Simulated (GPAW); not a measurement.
Records of electronic-structure calculations.

```json
{"subject": "STM contrast on 2H-MoOSe monolayer", "lattice_ang": [[3.0489, -0.0, 0.0], [-1.5245, 2.6405, 0.0], [0.0, 0.0, 20.8964]], "atoms": [["Se", 0.3333, 0.6667, 0.4307], ["Mo", 0.0, 1.0, 0.5158], ["O", 0.3333, 0.6667, 0.5693]], "method": "GPAW, PAW setups; slab in vacuum (and 1 further level or step)", "program": "GPAW 26.7.0", "settings_of_one_run": "mode pw, cutoff 500 eV, PBE, k mesh (12, 12), fermi-dirac smearing, smearing width 0.05 eV, nbands 160, dipole on, probe 6.8 Å, height 3 Å, vac 9 Å, STM (-2, -1, 1.5) V", "cost": "2 runs, 4.4 min in all on 1 thread of Intel Xeon Platinum 8488C (Sapphire Rapids), shared host (the runs of this entry)", "notes": "This run has no spin polarisation, although Mo can carry a moment. The levels nearest the Fermi level on the mesh lie 0.859 eV apart, so the slab is gapped there: the smearing puts the Fermi level inside the gap, and from either face the ionisation energy is the work function plus 0.41 eV. Both are Kohn-Sham levels on the mesh, and semilocal gaps are too small, so the affinity tends to come out too large and the ionisation energy too small. The images are of Tersoff-Hamann type: an s-wave tip, no tip-sample forces, heights closer than in a microscope. The relaxation of atoms and cell ran in a fully periodic cell without the dipole layer, so the atoms of this polar layer felt a small spurious field. The layer’s cell and atoms come from the relaxation; spin-orbit coupling and temperature are left out.", "results": {"work_function_upper_and_lower_face_fermi_level_placed_in_the_gap_by_the_smearing": "6.089 and 3.722 eV", "ionisation_energy_from_the_upper_face_highest_filled_level_on_the_mesh": "6.50 eV", "electron_affinity_from_the_upper_face_lowest_empty_kohn_sham_level_on_the_mesh": "5.64 eV", "dipole_along_the_normal": "-0.105 e Å", "corrugation_at_minus_2_v": "0.344 Å as printed, 0.29 Å or less without short-wave noise", "corrugation_at_minus_1_v": "0.238 Å as printed, 0.19 Å or less without short-wave noise", "corrugation_at_1p5_v": "0.332 Å"}}
```

[Logs are printed without paths, hosts, clocks, repeated set-up lines and the standing remarks that a program may print on its own settings, such as how far it seeks lower states.]

[Hosts, paths, dates, database ids (printed as entryN), source tags and the programs' standing remarks are cut or masked in the printed files.]
